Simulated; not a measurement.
# SiS2 (model cell, started as fluorite): a soft mode frozen in, part 2 of 2

Wanted: the energy along a soft mode of SiS2 (model cell, started as fluorite) and the structure at the end.

DFT PBEsol, scalar-relativistic, plane waves, PAW.

So far, highest frequency on the path or at a solved wavevector (cm⁻¹): step 2 (the dispersion) 223. Also lowest frequency on the path (cm⁻¹): step 2 -370.

The structure was built from a prototype and need not be the compound's stable phase.

### Step 4. The mode frozen in, largest atomic shift 0.6 Å

The atoms are moved along the unstable eigenvector, the largest shift by 0.6 Å, with the cell fixed.

input.yaml reads:

```yaml
crystal:
  lattice:
    - [0.0, 0.0, -5.8402008726]
    - [5.8402008726, 0.0, 0.0]
    - [2.9201004363, -5.8402008726, -2.9201004363]
  atoms:
    - { symbol: Si, position: [0.75, 0.25, 0.5] }
    - { symbol: Si, position: [0.25, 0.75, 0.5] }
    - { symbol: Si, position: [0.5, 0.5, 0.0] }
    - { symbol: Si, position: [0.0, 0.0, 0.0] }
    - { symbol: S, position: [0.625, 0.7277361923, 0.25] }
    - { symbol: S, position: [0.125, 0.0222638077, 0.25] }
    - { symbol: S, position: [0.2722638077, 0.875, 0.75] }
    - { symbol: S, position: [0.9777361923, 0.375, 0.75] }
    - { symbol: S, position: [0.4777361923, 0.375, 0.75] }
    - { symbol: S, position: [0.7722638077, 0.875, 0.75] }
    - { symbol: S, position: [0.125, 0.5222638077, 0.25] }
    - { symbol: S, position: [0.625, 0.2277361923, 0.25] }
kpoints:
  mp_grid: { grid: [6, 6, 6] }
hamiltonian:
  xc: pbesol
scf:
  occupations: { method: methfessel_paxton, width: 0.15 }
output:
  forces: true
  stress: true
  eigenvalues: true
```

On the command line:

```
$ dft run input.yaml --threads 4 --pin off --max-ram 7168MiB --backend cpu --events-out ev --progress --plain --runs-dir out
```

Numbers of over 12 decimals in the logs are rounded to 6 here.

What it wrote:

```text
[...]
Crystal: 12 atoms, lattice volume = 199.197 Å³
Basis set: ecut = 420 eV, 3827 PW (Γ), exchange–correlation on 80×80×96 points (8 copies of the dense FFT grid, shifted against one another)
Bands: 44, of which v1, the nominal top of the filled ones, is band 32 counted from 1 (31 counted from 0)
Symmetry: 16 space group operations
[...]
k-points: 30 of 216
[...]
k-point 0: bands = [... 28 lower, 7.9154, 8.0243, 8.0366, 8.5841, 8.5841, 8.9913, 9.6423, 9.6423, ... 8 higher]
  k-point 1: bands = [... 28 lower, 7.8270, 7.8270, 8.0078, 8.7279, 8.7279, 9.3651, 9.8650, 9.8650, ... 8 higher]
  k-point 2: bands = [... 28 lower, 7.9229, 8.3729, 8.3729, 8.9061, 8.9061, 9.8810, 10.0683, 10.5359, ... 8 higher]
  k-point 29: bands = [... 28 lower, 6.5468, 6.5468, 7.5921, 7.5921, 9.5275, 9.5275, 9.7847, 9.7847, ... 8 higher]
[key lines of the parts left out:]
SCF converged after 7 iterations
Free energy (F): -9564.569107 eV
Fermi energy:    8.449916 eV
P = ⅓ Tr σ = 4.5377 GPa (45.377 kbar)
```

It took 1.6 s on 4 threads of AMD EPYC 9R45, shared host; peak memory 0.72 GiB; 6 s of CPU time.

This step gave:

```
pressure                         : 4.538 GPa
energy from the undistorted cell : -238.4 meV/atom
```

The energy, extrapolated to zero smearing, is -238.35 meV/atom against the undistorted cell.

The run ends at a pressure of 4.54 GPa, with forces up to 0.20 eV/Å.

### Step 5. Energy along the mode, all amplitudes (two of the runs are shown above)

An imaginary frequency means negative curvature, so the energy should fall and then rise again as anharmonic terms take over.

Numbers from this step:

* depth at the lowest point sampled: 238.4 meV/atom
* largest atomic shift at that point: 0.6 Å

The energy from the parent by largest atomic shift:

| largest atomic shift (Å) | energy from the parent (meV/atom) |
| --- | --- |
| 0.000 | 0 |
| 0.040 | -5.11 |
| 0.080 | -19.0 |
| 0.140 | -52.9 |
| 0.220 | -108 |
| 0.320 | -175 |
| 0.450 | -229 |
| 0.600 | -238 |

Displacement at unit largest shift by atom:

| atom | x (Å) | y (Å) | z (Å) | size |
| --- | --- | --- | --- | --- |
| Si1 | 0.00 | 0.00 | 0.00 | 0.00 |
| Si2 | 0.00 | 0.00 | 0.00 | 0.00 |
| Si3 | 0.00 | 0.00 | 0.00 | 0.00 |
| Si4 | 0.00 | 0.00 | 0.00 | 0.00 |
| S5 | 1.00 | 0.00 | 0.00 | 1.00 |
| S6 | -1.00 | 0.00 | 0.00 | 1.00 |
| S7 | 0.00 | 0.00 | 1.00 | 1.00 |
| S8 | 0.00 | 0.00 | -1.00 | 1.00 |
| S9 | 0.00 | 0.00 | -1.00 | 1.00 |
| S10 | 0.00 | 0.00 | 1.00 | 1.00 |
| S11 | -1.00 | 0.00 | 0.00 | 1.00 |
| S12 | 1.00 | 0.00 | 0.00 | 1.00 |

The lowest of the steps tried is the last one, at 0.6 Å, 238 meV/atom below the parent; the bottom of the well need not coincide with a step.

### Step 6. Relaxation from the frozen mode

Starting from the lowest point found, all atoms and the cell are let go, so that strain and other modes of the same symmetry can join in.

input.yaml: that of step 4 with these lines changed.

```diff
@@ -28 +28,6 @@
   eigenvalues: true
+relax:
+  adjacent_minimum: "off"
+  f_tol: 0.002
+  max_steps: 120
+  cell: { stress_tol: 0.03 }
```

What it wrote:

```text
[...]
Crystal: 12 atoms, lattice volume = 199.197 Å³
Basis set: ecut = 420 eV, 3827 PW (Γ), exchange–correlation on 80×80×96 points (8 copies of the dense FFT grid, shifted against one another)
Bands: 44, of which v1, the nominal top of the filled ones, is band 32 counted from 1 (31 counted from 0)
Symmetry: 16 space group operations
[...]
k-points: 30 of 216
[...]
SCF iter   1: F=—  HF=-9564.590717 eV  |F-HF|=—  |Δ(HF+E_count)|=         —  Δρ=5.82e-3  dr2=7.97e-2  ethr=1.77e-3  ⟨swp⟩=8.9  Hψ=6657  notcnv=0
[...]
SCF iter   7: F=-9564.569107 eV  HF=-9564.569107 eV  |F-HF|=4.44e-9  |Δ(HF+E_count)|=   1.78e-7  S|Δr|=    0.00e0  Δρ=2.49e-6  dr2=1.74e-8  ethr=1.56e-10  ⟨swp⟩=9.6  Hψ=5877  notcnv=0
SCF 1 converged in 7 iterations: F = -9564.569107 eV  dr2 = 1.74e-8
[...]
relax step   1: F+E_penalty+E_count = -9564.56910664 eV  Δ(F+E_penalty+E_count) = +0.000e0 eV  max|allowed force component| = 2.024e-1 eV/Å  Δτ_max = 0.0000 Å  P = +4.538 GPa  Ω = 199.197 Å³  (7 SCF iters, dr2 threshold 1.00e-7 eV, accepted)
Crystal: 12 atoms, lattice volume = 209.517 Å³
Basis set: ecut = 420 eV, 4091 PW (Γ), exchange–correlation on 80×80×96 points (8 copies of the dense FFT grid, shifted against one another)
[...]
SCF iter   6: F=-9564.934078 eV  HF=-9564.934078 eV  |F-HF|=1.94e-7  |Δ(HF+E_count)|=   3.48e-6  S|Δr|=    0.00e0  Δρ=9.23e-6  dr2=3.10e-7  ethr=1.87e-9  ⟨swp⟩=6.8  Hψ=5765  notcnv=0
SCF 2 converged in 6 iterations: F = -9564.934078 eV  dr2 = 3.10e-7
[...]
relax step   2: F+E_penalty+E_count = -9564.93407848 eV  Δ(F+E_penalty+E_count) = -3.650e-1 eV  max|allowed force component| = 1.289e-2 eV/Å  Δτ_max = 0.0119 Å  P = +0.898 GPa  Ω = 209.517 Å³  energy of the carried Pulay correction = -9.098e-4 eV  (6 SCF iters, dr2 threshold 1.20e-6 eV, accepted)
Crystal: 12 atoms, lattice volume = 214.359 Å³
Basis set: ecut = 420 eV, 4195 PW (Γ), exchange–correlation on 80×80×96 points (8 copies of the dense FFT grid, shifted against one another)
[...]
SCF iter   5: F=-9564.976311 eV  HF=-9564.976311 eV  |F-HF|=6.41e-7  |Δ(HF+E_count)|=   6.69e-6  S|Δr|=    0.00e0  Δρ=1.57e-5  dr2=7.97e-7  ethr=1.87e-9  ⟨swp⟩=6.7  Hψ=5774  notcnv=0
SCF 3 converged in 5 iterations: F = -9564.976311 eV  dr2 = 7.97e-7
[...]
relax step   3: F+E_penalty+E_count = -9564.97631123 eV  Δ(F+E_penalty+E_count) = -4.223e-2 eV  max|allowed force component| = 1.217e-1 eV/Å  Δτ_max = 0.0241 Å  P = -0.153 GPa  Ω = 214.359 Å³  energy of the carried Pulay correction = -1.321e-3 eV  (5 SCF iters, dr2 threshold 1.20e-6 eV, accepted)
[... from here on, the SCF cycles and remarks between the steps are left out ...]
relax step   4: F+E_penalty+E_count = -9565.00152973 eV  Δ(F+E_penalty+E_count) = -2.522e-2 eV  max|allowed force component| = 1.148e-1 eV/Å  Δτ_max = 0.0394 Å  P = -0.990 GPa  Ω = 218.151 Å³  energy of the carried Pulay correction = -1.637e-3 eV  (5 SCF iters, dr2 threshold 9.25e-7 eV, accepted)
relax step   5: F+E_penalty+E_count = -9565.05955550 eV  Δ(F+E_penalty+E_count) = -5.803e-2 eV  max|allowed force component| = 6.534e-2 eV/Å  Δτ_max = 0.1241 Å  P = -2.423 GPa  Ω = 227.922 Å³  energy of the carried Pulay correction = -2.424e-3 eV  (6 SCF iters, dr2 threshold 1.20e-6 eV, accepted)
relax step   6: F+E_penalty+E_count = -9565.14118670 eV  Δ(F+E_penalty+E_count) = -8.163e-2 eV  max|allowed force component| = 5.824e-3 eV/Å  Δτ_max = 0.1069 Å  P = -0.930 GPa  Ω = 228.803 Å³  energy of the carried Pulay correction = -2.493e-3 eV  (6 SCF iters, dr2 threshold 1.20e-6 eV, accepted)
relax step   7: F+E_penalty+E_count = -9565.15621023 eV  Δ(F+E_penalty+E_count) = -1.502e-2 eV  max|allowed force component| = 3.587e-2 eV/Å  Δτ_max = 0.0179 Å  P = -0.065 GPa  Ω = 225.224 Å³  energy of the carried Pulay correction = -2.210e-3 eV  (5 SCF iters, dr2 threshold 1.20e-6 eV, accepted)
relax step   8: F+E_penalty+E_count = -9565.15898644 eV  Δ(F+E_penalty+E_count) = -2.776e-3 eV  max|allowed force component| = 3.867e-3 eV/Å  Δτ_max = 0.0194 Å  P = -0.035 GPa  Ω = 224.414 Å³  energy of the carried Pulay correction = -2.145e-3 eV  (5 SCF iters, dr2 threshold 1.92e-7 eV, accepted)
relax step   9: F+E_penalty+E_count = -9565.15904518 eV  Δ(F+E_penalty+E_count) = -5.874e-5 eV  max|allowed force component| = 8.211e-4 eV/Å  Δτ_max = 0.0001 Å  P = +0.002 GPa  Ω = 224.278 Å³  energy of the carried Pulay correction = -2.134e-3 eV  (5 SCF iters, dr2 threshold 8.92e-9 eV, accepted)
relax step  10: F+E_penalty+E_count = -9565.17604882 eV  Δ(F+E_penalty+E_count) = -1.700e-2 eV  max|allowed force component| = 5.737e-4 eV/Å  Δτ_max = 0.0000 Å  P = +0.104 GPa  Ω = 224.278 Å³  stress off target by 1.58e-1 GPa  SCF on the basis re-selected at this cell (its energy is not comparable with the rows above)  (6 SCF iters)
relax step  11: F+E_penalty+E_count = -9565.17661769 eV  Δ(F+E_penalty+E_count) = -5.689e-4 eV  max|allowed force component| = 8.158e-4 eV/Å  Δτ_max = 0.0064 Å  P = +0.012 GPa  Ω = 224.886 Å³  energy of the carried Pulay correction = -4.966e-5 eV  (5 SCF iters, dr2 threshold 6.21e-8 eV, accepted)
[...]
SCF iter   5: F=-9565.176667 eV  HF=-9565.176667 eV  |F-HF|=3.64e-12  |Δ(HF+E_count)|=  8.73e-11  S|Δr|=    0.00e0  Δρ=5.07e-8  dr2=4.30e-12  ethr=1.00e-12  ⟨swp⟩=7.5  Hψ=5380  notcnv=0
SCF 12 converged in 5 iterations: F = -9565.176667 eV  dr2 = 4.30e-12
relax step  12: F+E_penalty+E_count = -9565.17666725 eV  Δ(F+E_penalty+E_count) = -4.956e-5 eV  max|allowed force component| = 8.100e-4 eV/Å  Δτ_max = 0.0000 Å  P = +0.011 GPa  Ω = 224.886 Å³  stress off target by 1.82e-2 GPa  SCF on the basis re-selected at this cell (its energy is not comparable with the rows above)  (5 SCF iters)
[...]
SCF converged after 5 iterations
[...]
Free energy (F): -9565.176667 eV
[...]
Internal energy: -9565.179148 eV  (E = F + TS)
E sigma→0 (E₀):  -9565.177288 eV
Entropy (-TS):   0.002481 eV (0.207 meV/atom)
Fermi energy:    6.821192 eV
[...]
--- Forces (eV/Å), atoms counted from 1 ---
  atom   1  Si     0.00000000     0.00000000     0.00000000
  atom   2  Si     0.00000000    -0.00000000    -0.00000000
  atom   3  Si    -0.00000000     0.00000000     0.00000000
  atom   4  Si    -0.00000000    -0.00000000    -0.00000000
  atom   5  S      0.00080999     0.00000000    -0.00000000
  atom   6  S     -0.00080999    -0.00000000    -0.00000000
  atom   7  S      0.00000000     0.00000000     0.00080999
  atom   8  S     -0.00000000    -0.00000000    -0.00080999
  atom   9  S     -0.00000000    -0.00000000    -0.00080999
  atom  10  S      0.00000000     0.00000000     0.00080999
  atom  11  S     -0.00080999    -0.00000000     0.00000000
  atom  12  S      0.00080999     0.00000000     0.00000000
  max |Σ_I F_I| component: 1.73e-18 eV/Å
--- Stress (GPa, compression-positive) ---
        0.018224       0.000000       0.000000
        0.000000      -0.002242      -0.000000
        0.000000      -0.000000       0.018224
  P = ⅓ Tr σ = 0.0114 GPa (0.114 kbar)
--- Band table (eV; the first three rows and the last of 30) ---
  k-point 0: bands = [... 28 lower, 6.1623, 6.3442, 6.3442, 6.7117, 6.7364, 6.9754, 8.4095, 8.4095, ... 8 higher]
  k-point 1: bands = [... 28 lower, 5.9104, 6.0345, 6.2977, 6.2977, 6.6219, 7.4193, 8.5020, 8.7602, ... 8 higher]
  k-point 2: bands = [... 28 lower, 5.9801, 5.9801, 6.8574, 6.8574, 7.1399, 7.8443, 8.3858, 8.9849, ... 8 higher]
  k-point 29: bands = [... 28 lower, 5.7754, 5.7754, 6.3867, 6.3867, 7.6903, 7.6903, 7.9590, 7.9590, ... 8 higher]
--- Relaxed structure (10 steps of the walk, 10 accepted, 2 SCFs on fresh bases) ---
  F+E_penalty+E_count = -9565.17666725 eV   max|allowed force component| = 8.100e-4 eV/Å   (the final SCF, on the basis selected at the relaxed cell)
  cell:  # Å, volume = 224.8861 Å³
    - [0.0, 0.0, -6.511793]
    - [6.511793, 0.0, 0.0]
    - [3.255896, -5.303487, -3.255896]
  atoms:
    - { symbol: Si, position: [0.750000, 0.250000, 0.5] }
    - { symbol: Si, position: [0.250000, 0.750000, 0.5] }
    - { symbol: Si, position: [0.500000, 0.500000, 0] }
    - { symbol: Si, position: [-2.722788515327474e-19, 4.950524573322668e-19, 0] }
    - { symbol: S, position: [0.625000, 0.774888, 0.25] }
    - { symbol: S, position: [0.125000, -0.024888, 0.25] }
    - { symbol: S, position: [0.225112, 0.875000, 0.75] }
    - { symbol: S, position: [1.024888, 0.375000, 0.75] }
    - { symbol: S, position: [0.524888, 0.375000, 0.75] }
    - { symbol: S, position: [0.725112, 0.875000, 0.75] }
    - { symbol: S, position: [0.125000, 0.475112, 0.25] }
    - { symbol: S, position: [0.625000, 0.274888, 0.25] }
```

The job ended after 19 s (4 threads; peak memory 0.83 GiB).

The steps of the relaxation:

| step | energy less that of the first step (eV) | largest force component (eV/Å) | pressure (GPa) | volume (Å³) |
| --- | --- | --- | --- | --- |
| 1 | 0.0000 | 0.2024 | 4.54 | 199.20 |
| 2 | -0.3650 | 0.0129 | 0.90 | 209.52 |
| 3 | -0.4072 | 0.1217 | -0.15 | 214.36 |
| 4 | -0.4324 | 0.1148 | -0.99 | 218.15 |
| 5 | -0.4904 | 0.0653 | -2.42 | 227.92 |
| 6 | -0.5721 | 0.0058 | -0.93 | 228.80 |
| 7 | -0.5871 | 0.0359 | -0.07 | 225.22 |
| 8 | -0.5899 | 0.0039 | -0.04 | 224.41 |
| 9 | -0.5899 | 0.0008 | 0.00 | 224.28 |
| 10* | -0.6069 | 0.0006 | 0.10 | 224.28 |
| 11 | -0.6075 | 0.0008 | 0.01 | 224.89 |
| 12* | -0.6076 | 0.0008 | 0.01 | 224.89 |

Relaxation steps marked * repeat the geometry before them on a plane-wave basis chosen anew for their cell, so energy and pressure can jump there.

The run keeps the 16 symmetry operations that it works with, so distortions that break them were not tested.

| conventional cell, symmetrised | before | after | change |
| --- | --- | --- | --- |
| a (Å) | 5.840 | 6.512 | +11.5 % |
| b (Å) | 5.840 | 6.512 | +11.5 % |
| c (Å) | 11.680 | 10.607 | -9.2 % |
| volume (Å³/atom) | 16.60 | 18.74 | +12.9 % |

The atoms that moved most (Å, as changes of fractional coordinates times the final cell):

| atom | dx | dy | dz | length |
| --- | --- | --- | --- | --- |
| S5 | 0.307 | 0.000 | 0.000 | 0.307 |
| S6 | -0.307 | 0.000 | 0.000 | 0.307 |
| S12 | 0.307 | 0.000 | 0.000 | 0.307 |
| S7 | 0.000 | 0.000 | 0.307 | 0.307 |
| S10 | 0.000 | 0.000 | 0.307 | 0.307 |
| S11 | -0.307 | 0.000 | 0.000 | 0.307 |
| S8 | 0.000 | 0.000 | -0.307 | 0.307 |
| S9 | 0.000 | 0.000 | -0.307 | 0.307 |

The relaxed structure:

```
Si S
1.0
     0.00000    0.00000   -6.51179
     6.51179    0.00000    0.00000
     3.25590   -5.30349   -3.25590
Si S
4 8
Direct
  0.75000 0.25000 0.50000
  0.25000 0.75000 0.50000
  0.50000 0.50000 0.00000
  0.00000 0.00000 0.00000
  0.62500 0.77489 0.25000
  0.12500 0.97511 0.25000
  0.22511 0.87500 0.75000
  0.02489 0.37500 0.75000
  0.52489 0.37500 0.75000
  0.72511 0.87500 0.75000
  0.12500 0.47511 0.25000
  0.62500 0.27489 0.25000
```

Numbers from this step:

| Property | Result |
| --- | --- |
| pressure | 0.01140 GPa |
| volume per atom | 18.74 Å³ |

The distorted start has space group I4_1/acd; the relaxation ends in I4_1/acd.

### Step 7. The phases reached

The phases reached along the modes that were followed are set side by side.

Energies are those of the first relaxation, on the mesh of the frozen mode; space group, volume and gap are those of the last relaxation. Phases, by row:

| mode frozen in | space group | energy from parent (meV/atom) | volume (Å³/atom) | gap on mesh (eV) | lowest zone-centre optical mode (cm⁻¹) | largest shift (Å) |
| --- | --- | --- | --- | --- | --- | --- |
| parent | Fm-3m | 0 | 16.6 | 0 | – | – |
| q = (0, -0.5, -0.5), 370i cm⁻¹ | P4_2/nmc | -890.5 | 21.28 | 1.481 | 30.6 | 1.493 |
| q = (0.25, -0.5, -0.25), 268i cm⁻¹ | I4_1/acd | -289 | 18.74 | 0 | – | 0.976 |

### Step 8. Outcome

```yaml
unstable_mode_of_the_parent: q = (0.25, -0.5, -0.25), 268i cm⁻¹
depth_at_the_lowest_point_sampled: 238 meV/atom
largest_atomic_shift_at_that_point: 0.6 Å
space_group_reached_within_0p01_a: I4_1/acd
energy_gained_over_the_parent_first_relaxation_on_the_mesh_of_the_frozen_mode: 289 meV/atom
volume_per_atom_phase_reached: 18.7 Å³
```

In words: Along this mode the structure falls into I4_1/acd, 289 meV/atom below the parent. At the parent's cell the well is 238.4 meV/atom deep on the steps tried, with its lowest point at a shift of 0.6 Å. That is the last step tried, so the steps alone don't bracket the bottom of the well. Relaxing atoms and cell changes the gain by +50.64 meV/atom against the lowest step (energies at zero smearing). The modes of the phase reached were not computed on this path. Of the 2 patterns followed to their end from this parent, this one ends 601 meV/atom above the lowest, P4_2/nmc. Each path keeps the symmetry of its pattern, so a lower phase may lie along a pattern not tried. With no gap, or one that is small against the smearing, the frequencies hang on the k mesh and the smearing, most of all near Kohn anomalies. The volume moved by more than a tenth on the k mesh of the start, so the energy gain is rough. The starting cell was built on a prototype and not taken from a measurement, so the phase need not exist.

[Logs are printed without paths, hosts, clocks, repeated set-up lines and the standing remarks that a program may print on its own settings, such as how far it seeks lower states.]

[Hosts, paths, dates, database ids (printed as entryN), source tags and the programs' standing remarks are cut or masked in the printed files.]
